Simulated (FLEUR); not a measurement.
**How all numerical settings together moves the magnetism of TaCo3**

Wanted: the cheapest choice of all numerical settings together that holds the magnetic results of TaCo3.

Method: PBEsol; all-electron FLAPW, Dirac cores, scalar-relativistic bands, in FLEUR MaX-R8.1.

### Step 1. The starting structure

Symmetry: Pm-3m, No. 221, cubic system. The conventional cell has a = 3.670 Å, b = 3.670 Å, c = 3.670 Å, α = 90.00°, β = 90.00°, γ = 90.00°. Ta has 12 Co at 2.60 Å nearest. Nearest to Co lie 4 Ta at 2.60 Å and 8 Co at 2.60 Å. Farther neighbours are not listed.

As a file:

```cif
data_structure
_symmetry_space_group_name_H-M 'Pm-3m'
_symmetry_Int_Tables_number 221
_cell_length_a 3.6700
_cell_length_b 3.6700
_cell_length_c 3.6700
_cell_angle_alpha 90.000
_cell_angle_beta 90.000
_cell_angle_gamma 90.000
_cell_volume 49.43
loop_
_atom_site_label
_atom_site_type_symbol
_atom_site_symmetry_multiplicity
_atom_site_Wyckoff_symbol
_atom_site_fract_x
_atom_site_fract_y
_atom_site_fract_z
_atom_site_occupancy
Ta1 Ta 1 a 0.00000 0.00000 0.00000 1
Co1 Co 3 c 0.00000 0.50000 0.50000 1
```

### Step 2. Rung 1 (Kmax 2.34 1/bohr, mesh 4×4×4), start ferro +++

Kmax, the angular cutoffs and the mesh rise along the ladder, not all at every rung.

inpgen writes inp.xml from crystal.txt; cutoffs, mixing, functional, smearing and local orbitals are then set in the file. The k list default-1 (kpts.xml, not shown) is a Γ-centred 4×4×4 mesh; where the ranks do not divide the number of points, some are split in two of half the weight.

Input file inp.xml:

```
<?xml version="1.0" encoding="UTF-8" standalone="no"?>
<fleurInput fleurInputVersion="0.39">
   <comment>
      TaCo3
   </comment>
   <calculationSetup>
      <cutoffs Kmax="2.34" Gmax="7.0" GmaxXC="7.0" numbands="0"/>
      <scfLoop itmax="90" minDistance="0.00002" maxIterBroyd="15" imix="Anderson" alpha="0.05" precondParam="0.0" spinf="2.0" sdNocoIR="T"/>
      <coreElectrons ctail="T" frcor="F" kcrel="0" coretail_lmax="0"/>
      <xcFunctional name="PBEs" relativisticCorrections="F"/>
      <magnetism jspins="2"/>
      <soc l_soc="F" theta="0.0" phi="0.0" spav="F"/>
      <expertModes spex="0" secvar="F"/>
      <geometryOptimization l_f="F" forcealpha="1.0" forcemix="BFGS" epsdisp="0.00001" epsforce="0.00001"/>
      <ldaU l_linMix="F" mixParam="0.05" spinf="1.0"/>
   </calculationSetup>
   <cell>
      <bzIntegration valenceElectrons="78.0" mode="hist" fermiSmearingEnergy="0.00110248">
         <kPointListSelection listName="default-1"/>
         <xi:include xmlns:xi="http://www.w3.org/2001/XInclude" href="kpts.xml"> </xi:include>
      </bzIntegration>
      <xi:include xmlns:xi="http://www.w3.org/2001/XInclude" href="sym.xml"> </xi:include>
      <bulkLattice scale="1.0">
         <bravaisMatrix>
            <row-1>    6.9352948772819998     0.0000000000000000     0.0000000000000000</row-1>
            <row-2>    0.0000000000000000     6.9352948772819998     0.0000000000000000</row-2>
            <row-3>    0.0000000000000000     0.0000000000000000     6.9352948772819998</row-3>
         </bravaisMatrix>
      </bulkLattice>
   </cell>
   <atomSpecies>
      <species name="Tantalum (Ta)" element="Ta" atomicNumber="73">
         <mtSphere radius="2.39" gridPoints="791" logIncrement="0.017"/>
         <atomicCutoffs lmax="6" lnonsphr="4"/>
         <electronConfig flipSpins="F">
            <coreConfig>(1s1/2) (2s1/2) (2p1/2) (2p3/2) (3s1/2) (3p1/2) (3p3/2) (4s1/2) (3d3/2) (3d5/2) (4p1/2) (4p3/2) (4d3/2) (4d5/2)</coreConfig>
            <valenceConfig>(5s1/2) (5p1/2) (5p3/2) (6s1/2) (4f5/2) (4f7/2) (5d3/2) (5d5/2)</valenceConfig>
            <stateOccupation state="(5d3/2)" spinUp="0.600000" spinDown="0.600000"/>
            <stateOccupation state="(5d5/2)" spinUp="0.900000" spinDown="0.900000"/>
         </electronConfig>
         <energyParameters s="6" p="6" d="5" f="5"/>
         <lo type="SCLO" l="0" n="5" eDeriv="0"/>
         <lo type="SCLO" l="1" n="5" eDeriv="0"/>
         <lo type="SCLO" l="3" n="4" eDeriv="0"/>
      </species>
      <species name="Cobalt (Co2.000" element="Co" atomicNumber="27">
         <mtSphere radius="2.39" gridPoints="791" logIncrement="0.015"/>
         <atomicCutoffs lmax="6" lnonsphr="4"/>
         <electronConfig flipSpins="F">
            <coreConfig>(1s1/2) (2s1/2) (2p1/2) (2p3/2)</coreConfig>
            <valenceConfig>(3s1/2) (3p1/2) (3p3/2) (4s1/2) (3d3/2) (3d5/2)</valenceConfig>
            <stateOccupation state="(3d3/2)" spinUp="1.5" spinDown="1.3"/>
            <stateOccupation state="(3d5/2)" spinUp="3.0" spinDown="1.2"/>
         </electronConfig>
         <energyParameters s="4" p="4" d="3" f="4"/>
         <lo type="SCLO" l="0" n="3" eDeriv="0"/>
         <lo type="SCLO" l="1" n="3" eDeriv="0"/>
      </species>
   </atomSpecies>
   <atomGroups>
      <atomGroup species="Tantalum (Ta)">
         <relPos label="                   1">.0000000000 .0000000000 .0000000000</relPos>
         <force calculate="T" relaxXYZ="TTT"/>
      </atomGroup>
      <atomGroup species="Cobalt (Co2.000">
         <relPos label="                   2">.0000000000 1.000/2.000 1.000/2.000</relPos>
         <relPos label="                   3">1.000/2.000 .0000000000 1.000/2.000</relPos>
         <relPos label="                   4">1.000/2.000 1.000/2.000 .0000000000</relPos>
         <force calculate="T" relaxXYZ="TTT"/>
      </atomGroup>
   </atomGroups>
   <output dos="F" band="F" slice="F">
      <bandDOS minEnergy="-.5*Htr" maxEnergy="0.5*Htr" sigma="0.015" storeEVData="T"/>
      <plotting iplot="0" polar="F">
         <plot TwoD="T" vec1="  1.0  0.0  0.0" vec2="  0.0  1.0  0.0" vec3="  0.0  0.0  1.0" zero="  0.0  0.0  0.0" file="plot"/>
      </plotting>
      <moessbauerParams electricFieldGradient="F" isomerShift="F" coreHyperfine="F" valenceHyperfine="F"/>
   </output>
</fleurInput>
```

Input file crystal.txt:

```
TaCo3
&input film=F cartesian=F /
3.67000000000  0.00000000000  0.00000000000
0.00000000000  3.67000000000  0.00000000000
0.00000000000  0.00000000000  3.67000000000
1.8897261246
1.0 1.0 1.0

4
73 0.00000000000  0.00000000000  0.00000000000
27 0.00000000000  0.50000000000  0.50000000000 : 2.000
27 0.50000000000  0.00000000000  0.50000000000 : 2.000
27 0.50000000000  0.50000000000  0.00000000000 : 2.000

&kpt div1=4 div2=4 div3=4 gamma=T /
```

Launch:

```console
> OMP_NUM_THREADS=1 inpgen -f crystal.txt > inpgen.log  # inp.xml is then edited as shown
> OMP_NUM_THREADS=1 mpirun -n 4 fleur_MPI > fleur.log
```

Output:

```text
Welcome to FLEUR        (www.flapw.de)
      MaX-Release 8.1          (www.max-centre.eu)

 ========== k-point set info ==========
 Selected k-point list: default-1
 k-point list type: mesh
 0 x 0 x 0
 Number of k points: 12

 ------------Calculation Setup---------------------------
 Number of MPI-tasks      :            4
 Number of PE/node        :            4
 Number of OMP-threads    :            1
 k-points in parallel     :            4
 pe's per k-point         :            1
 No of k-point loops      :            3
 Eigenvalue solver        :       lapack
 Number of basis functions:          165
 Approximate size of matrices (H+S) per k-point:         0.000 GB
 --------------------------------------------------------
 Iteration:     1   Distance:      33.44252016 me/bohr^3
 Iteration:     2   Distance:      32.56115262 me/bohr^3
 Iteration:     3   Distance:      26.48669138 me/bohr^3
 Iteration:     4   Distance:      13.39967574 me/bohr^3
 Iteration:     5   Distance:       9.74058788 me/bohr^3
 Iteration:     6   Distance:       9.33359710 me/bohr^3
 Iteration:     7   Distance:       5.74549210 me/bohr^3
 Iteration:     8   Distance:       4.92906996 me/bohr^3
 Iteration:     9   Distance:       2.67042369 me/bohr^3
 Iteration:    10   Distance:       3.04145666 me/bohr^3
[... 11 iterations left out ...]
 Iteration:    22   Distance:       0.00517904 me/bohr^3
 Iteration:    23   Distance:       0.00431043 me/bohr^3
 Iteration:    24   Distance:       0.00216421 me/bohr^3
 Iteration:    25   Distance:       0.00117447 me/bohr^3
 Iteration:    26   Distance:       0.00092161 me/bohr^3
 Iteration:    27   Distance:       0.00040062 me/bohr^3
 Iteration:    28   Distance:       0.00016702 me/bohr^3
 Iteration:    29   Distance:       0.00005433 me/bohr^3
 Iteration:    30   Distance:       0.00005152 me/bohr^3
 Iteration:    31   Distance:       0.00001832 me/bohr^3

 ********************************************************************
 Run finished successfully
 Stop message:
   all done
 ********************************************************************

--- out.xml (last complete iteration) ---
<iteration numberForCurrentRun="   31" overallNumber="   31">
         [... left out ...]
         <bandgap value="0.0072371484" units="eV"/>
         <sumValenceSingleParticleEnergies value="-59.1224518596" units="Htr"/>
         <FermiEnergy value="0.3308654275" units="Htr"/>
         <valenceDensity>
            <mtCharges spin="1">
               <mtCharge atomType="1" total="11.9507623" s="1.1617471" p="3.0083252" d="0.7529246" f="7.0058351"/>
               <mtCharge atomType="2" total="8.4686071" s="1.2388881" p="3.2122048" d="3.9798697" f="0.0193947"/>
            </mtCharges>
            <mtCharges spin="2">
               <mtCharge atomType="1" total="12.0708948" s="1.1625668" p="3.0202739" d="0.8644647" f="7.0033613"/>
               <mtCharge atomType="2" total="7.9002551" s="1.2422986" p="3.2217127" d="3.4017710" f="0.0178584"/>
            </mtCharges>
            <spinDependentCharge spin="1" total="39.7602834" interstitial="2.4036998" mtSpheres="37.3565836"/>
            <spinDependentCharge spin="2" total="38.2397166" interstitial="2.4680566" mtSpheres="35.7716600"/>
            <totalCharge value="78.0000000000"/>
         </valenceDensity>
         [... left out ...]
         <magneticMomentsInMTSpheres units="muBohr">
            <globalMagMoment atomType="1" vec="0.00000   0.00000  -0.12013"/>
            <localMagMoment atomType="1" vec="0.00000   0.00000  -0.12013"/>
            <globalMagMoment atomType="2" vec="0.00000   0.00000   0.56835"/>
            <localMagMoment atomType="2" vec="0.00000   0.00000   0.56835"/>
         </magneticMomentsInMTSpheres>
         [... left out ...]
         <totalEnergy value="   -19797.4575240846" units="Htr">
            <sumOfEigenvalues value="   -11965.7006487908">
               <coreElectrons value="-11906.5781969313"/>
               <valenceElectrons value="-59.1224518596"/>
            </sumOfEigenvalues>
            <densityCoulombPotentialIntegral value="-33100.8124923991"/>
            <densityEffectivePotentialIntegral value="-33742.4117826722"/>
            <chargeDenXCDenIntegral value="-488.0894329251"/>
            <FockExchangeEnergyValence value="0.0000000000"/>
            <FockExchangeEnergyCore value="0.0000000000"/>
         [... left out ...]
            <tkbTimesEntropy value="0.0008244016"/>
            <freeEnergy value="-19797.4583484861"/>
            <extrapolationTo0K value="-19797.4579362853"/>
         </totalEnergy>
         <densityConvergence units="me/bohr^3">
            <chargeDensity spin="1" distance="0.0000118870"/>
            <chargeDensity spin="2" distance="0.0000110788"/>
            <overallChargeDensity distance="0.0000138685"/>
            <spinDensity distance="0.0000183234"/>
         </densityConvergence>
      </iteration>
```

It took 11 s on 4 MPI ranks of Arm Neoverse N1, shared host; peak memory 0.18 GiB.

Spin moment in the muffin-tin sphere by atom:

| atom | spin moment in the muffin-tin sphere (μB) |
| --- | --- |
| Ta1 | -0.120 |
| Co2 | 0.568 |
| Co3 | 0.568 |
| Co4 | 0.568 |

Read from the output:

```
free energy                                                       : -538716.2858 eV
program's band gap on this mesh (in a metal only a level spacing) : 0.007237 eV
magnetization                                                     : 1.521 μB
final state                                                       : ferromagnetic, with opposed induced moments
```

After 31 cycles the largest moment stands at 0.568 μB.

### Step 3. Rung 1 (Kmax 2.34 1/bohr, mesh 4×4×4), start ferri ++-

The second start gives the energy difference between the two end states, the quantity that is followed up the ladder.

inp.xml, as its differences from that of step 2:

```diff
@@ -58,2 +58,15 @@
       </species>
+      <species name="Cobalt (Co-2.000" element="Co" atomicNumber="27">
+         <mtSphere radius="2.39" gridPoints="791" logIncrement="0.015"/>
+         <atomicCutoffs lmax="6" lnonsphr="4"/>
+         <electronConfig flipSpins="F">
+            <coreConfig>(1s1/2) (2s1/2) (2p1/2) (2p3/2)</coreConfig>
+            <valenceConfig>(3s1/2) (3p1/2) (3p3/2) (4s1/2) (3d3/2) (3d5/2)</valenceConfig>
+            <stateOccupation state="(3d3/2)" spinUp="1.3" spinDown="1.5"/>
+            <stateOccupation state="(3d5/2)" spinUp="1.2" spinDown="3.0"/>
+         </electronConfig>
+         <energyParameters s="4" p="4" d="3" f="4"/>
+         <lo type="SCLO" l="0" n="3" eDeriv="0"/>
+         <lo type="SCLO" l="1" n="3" eDeriv="0"/>
+      </species>
    </atomSpecies>
@@ -67,2 +80,5 @@
          <relPos label="                   3">1.000/2.000 .0000000000 1.000/2.000</relPos>
+         <force calculate="T" relaxXYZ="TTT"/>
+      </atomGroup>
+      <atomGroup species="Cobalt (Co-2.000">
          <relPos label="                   4">1.000/2.000 1.000/2.000 .0000000000</relPos>
```

crystal.txt, as its differences from that of step 2:

```diff
@@ -12,3 +12,3 @@
 27 0.50000000000  0.00000000000  0.50000000000 : 2.000
-27 0.50000000000  0.50000000000  0.00000000000 : 2.000
+27 0.50000000000  0.50000000000  0.00000000000 : -2.000
```

Output:

```text
[banner, memory and clock lines left out]
Welcome to FLEUR        (www.flapw.de)
      MaX-Release 8.1          (www.max-centre.eu)

 ========== k-point set info ==========
 Selected k-point list: default-1
 k-point list type: mesh
 0 x 0 x 0
 Number of k points: 20

 [... set-up left out ...]
 Iteration:     1   Distance:      32.73799340 me/bohr^3
 Iteration:     2   Distance:      27.94220444 me/bohr^3
 Iteration:     3   Distance:      26.36817815 me/bohr^3
 Iteration:     4   Distance:      23.98466594 me/bohr^3
 Iteration:     5   Distance:      10.86965854 me/bohr^3
 Iteration:     6   Distance:       8.91033597 me/bohr^3
 Iteration:     7   Distance:       7.53938941 me/bohr^3
 Iteration:     8   Distance:       6.54184797 me/bohr^3
[... lines left out ...]
[... 32 iterations left out ...]
[... lines left out ...]
 Iteration:    47   Distance:       0.00084334 me/bohr^3
 Iteration:    48   Distance:       0.00016155 me/bohr^3
 Iteration:    49   Distance:       0.00007095 me/bohr^3
 Iteration:    50   Distance:       0.00010084 me/bohr^3
 Iteration:    51   Distance:       0.00003422 me/bohr^3
 Iteration:    52   Distance:       0.00001941 me/bohr^3

 ********************************************************************
 Run finished successfully
 Stop message:
   all done
 ********************************************************************

--- out.xml (last complete iteration) ---
<iteration numberForCurrentRun="   52" overallNumber="   52">
         [... left out ...]
         <bandgap value="0.0071388970" units="eV"/>
         <sumValenceSingleParticleEnergies value="-59.1224596901" units="Htr"/>
         <FermiEnergy value="0.3308653109" units="Htr"/>
         [... left out ...]
         <magneticMomentsInMTSpheres units="muBohr">
            <globalMagMoment atomType="1" vec="0.00000   0.00000  -0.12014"/>
            <globalMagMoment atomType="2" vec="0.00000   0.00000   0.56834"/>
            <globalMagMoment atomType="3" vec="0.00000   0.00000   0.56838"/>
         </magneticMomentsInMTSpheres>
         [... left out ...]
         <totalEnergy value="   -19797.4575234075" units="Htr">
            <sumOfEigenvalues value="   -11965.7006523195">
               <coreElectrons value="-11906.5781926294"/>
               <valenceElectrons value="-59.1224596901"/>
            </sumOfEigenvalues>
         [... left out ...]
            <freeEnergy value="-19797.4583478171"/>
            <extrapolationTo0K value="-19797.4579356123"/>
         </totalEnergy>
         <densityConvergence units="me/bohr^3">
            <chargeDensity spin="1" distance="0.0000089438"/>
            <chargeDensity spin="2" distance="0.0000151824"/>
            <overallChargeDensity distance="0.0000194091"/>
            <spinDensity distance="0.0000156295"/>
         </densityConvergence>
      </iteration>
```

Wall time 22 s (4 MPI ranks); peak memory 0.21 GiB; 89 s of CPU time.

Spin moment in the muffin-tin sphere by atom:

| atom | spin moment in the muffin-tin sphere (μB) |
| --- | --- |
| Ta1 | -0.120 |
| Co2 | 0.568 |
| Co3 | 0.568 |
| Co4 | 0.568 |

This step gave:

| Property | Result |
| --- | --- |
| free energy | -538716.2858 eV |
| program's band gap on this mesh (in a metal only a level spacing) | 0.007139 eV |
| magnetization | 1.521 μB |
| final state | ferromagnetic, with opposed induced moments |

The typed pattern was not kept: a seeded moment turned or collapsed.

This start lies +0.0 meV a seeded atom from the first; its largest moment is 0.568 μB.

### Step 4. Rung 2 (Kmax 2.88 1/bohr, mesh 6×6×6), start ferro +++

The k list default-1 (kpts.xml, not shown) is a Γ-centred 6×6×6 mesh.

inp.xml, as its differences from that of step 3:

```diff
@@ -6,3 +6,3 @@
    <calculationSetup>
-      <cutoffs Kmax="2.34" Gmax="7.0" GmaxXC="7.0" numbands="0"/>
+      <cutoffs Kmax="2.88" Gmax="8.6" GmaxXC="8.6" numbands="0"/>
       <scfLoop itmax="90" minDistance="0.00002" maxIterBroyd="15" imix="Anderson" alpha="0.05" precondParam="0.0" spinf="2.0" sdNocoIR="T"/>
@@ -33,3 +33,3 @@
          <mtSphere radius="2.39" gridPoints="791" logIncrement="0.017"/>
-         <atomicCutoffs lmax="6" lnonsphr="4"/>
+         <atomicCutoffs lmax="6" lnonsphr="6"/>
          <electronConfig flipSpins="F">
@@ -47,3 +47,3 @@
          <mtSphere radius="2.39" gridPoints="791" logIncrement="0.015"/>
-         <atomicCutoffs lmax="6" lnonsphr="4"/>
+         <atomicCutoffs lmax="6" lnonsphr="6"/>
          <electronConfig flipSpins="F">
@@ -53,15 +53,2 @@
             <stateOccupation state="(3d5/2)" spinUp="3.0" spinDown="1.2"/>
-         </electronConfig>
-         <energyParameters s="4" p="4" d="3" f="4"/>
-         <lo type="SCLO" l="0" n="3" eDeriv="0"/>
-         <lo type="SCLO" l="1" n="3" eDeriv="0"/>
-      </species>
-      <species name="Cobalt (Co-2.000" element="Co" atomicNumber="27">
-         <mtSphere radius="2.39" gridPoints="791" logIncrement="0.015"/>
-         <atomicCutoffs lmax="6" lnonsphr="4"/>
-         <electronConfig flipSpins="F">
-            <coreConfig>(1s1/2) (2s1/2) (2p1/2) (2p3/2)</coreConfig>
-            <valenceConfig>(3s1/2) (3p1/2) (3p3/2) (4s1/2) (3d3/2) (3d5/2)</valenceConfig>
-            <stateOccupation state="(3d3/2)" spinUp="1.3" spinDown="1.5"/>
-            <stateOccupation state="(3d5/2)" spinUp="1.2" spinDown="3.0"/>
          </electronConfig>
@@ -80,5 +67,2 @@
          <relPos label="                   3">1.000/2.000 .0000000000 1.000/2.000</relPos>
-         <force calculate="T" relaxXYZ="TTT"/>
-      </atomGroup>
-      <atomGroup species="Cobalt (Co-2.000">
          <relPos label="                   4">1.000/2.000 1.000/2.000 .0000000000</relPos>
```

crystal.txt, as its differences from that of step 3:

```diff
@@ -12,4 +12,4 @@
 27 0.50000000000  0.00000000000  0.50000000000 : 2.000
-27 0.50000000000  0.50000000000  0.00000000000 : -2.000
+27 0.50000000000  0.50000000000  0.00000000000 : 2.000
 
-&kpt div1=4 div2=4 div3=4 gamma=T /
+&kpt div1=6 div2=6 div3=6 gamma=T /
```

Output:

```text
[banner, memory and clock lines left out]
Welcome to FLEUR        (www.flapw.de)
      MaX-Release 8.1          (www.max-centre.eu)

 ========== k-point set info ==========
 Selected k-point list: default-1
 k-point list type: mesh
 6 x 6 x 6
 Number of k points: 20

 [... set-up left out ...]
 Iteration:     1   Distance:      32.85894917 me/bohr^3
 Iteration:     2   Distance:      31.08184969 me/bohr^3
 Iteration:     3   Distance:      20.74199783 me/bohr^3
 Iteration:     4   Distance:       9.54285688 me/bohr^3
 Iteration:     5   Distance:      15.84805569 me/bohr^3
[...]
<sumOfEigenvalues value="   -11957.3597638755">
               <coreElectrons value="-11902.5563699772"/>
               <valenceElectrons value="-54.8033938983"/>
            </sumOfEigenvalues>
         [... left out ...]
            <freeEnergy value="-19798.1707065446"/>
            <extrapolationTo0K value="-19798.1704341000"/>
         </totalEnergy>
         <densityConvergence units="me/bohr^3">
            <chargeDensity spin="1" distance="0.0000078945"/>
            <chargeDensity spin="2" distance="0.0000072819"/>
            <overallChargeDensity distance="0.0000084115"/>
            <spinDensity distance="0.0000126469"/>
         </densityConvergence>
      </iteration>
```

Wall time 18 s (4 MPI ranks); peak memory 0.18 GiB; 71 s of CPU time.

Read from the output:

```
free energy                                                       : -538735.6701 eV
program's band gap on this mesh (in a metal only a level spacing) : 0.01510 eV
magnetization                                                     : 1.616 μB
final state                                                       : ferromagnetic, with opposed induced moments
largest moment                                                    : 0.6541 μB
```

The largest moment moves by +0.09 μB from rung 1, at 1.6 times its CPU time.

(Part 1 of 3 ends here.)

[Logs and program files are shortened in this print: banners, set-up blocks, solver, clock and traceback lines can be left out without a mark of their own.]

[Logs are printed without paths, hosts, clocks, repeated set-up lines and the standing remarks that a program may print on its own settings, such as how far it seeks lower states.]

[Hosts, paths, dates, database ids (printed as entryN), source tags and the programs' standing remarks are cut or masked in the printed files.]

[Where a cell is said to come from a database of computed structures, the database is the Materials Project.]
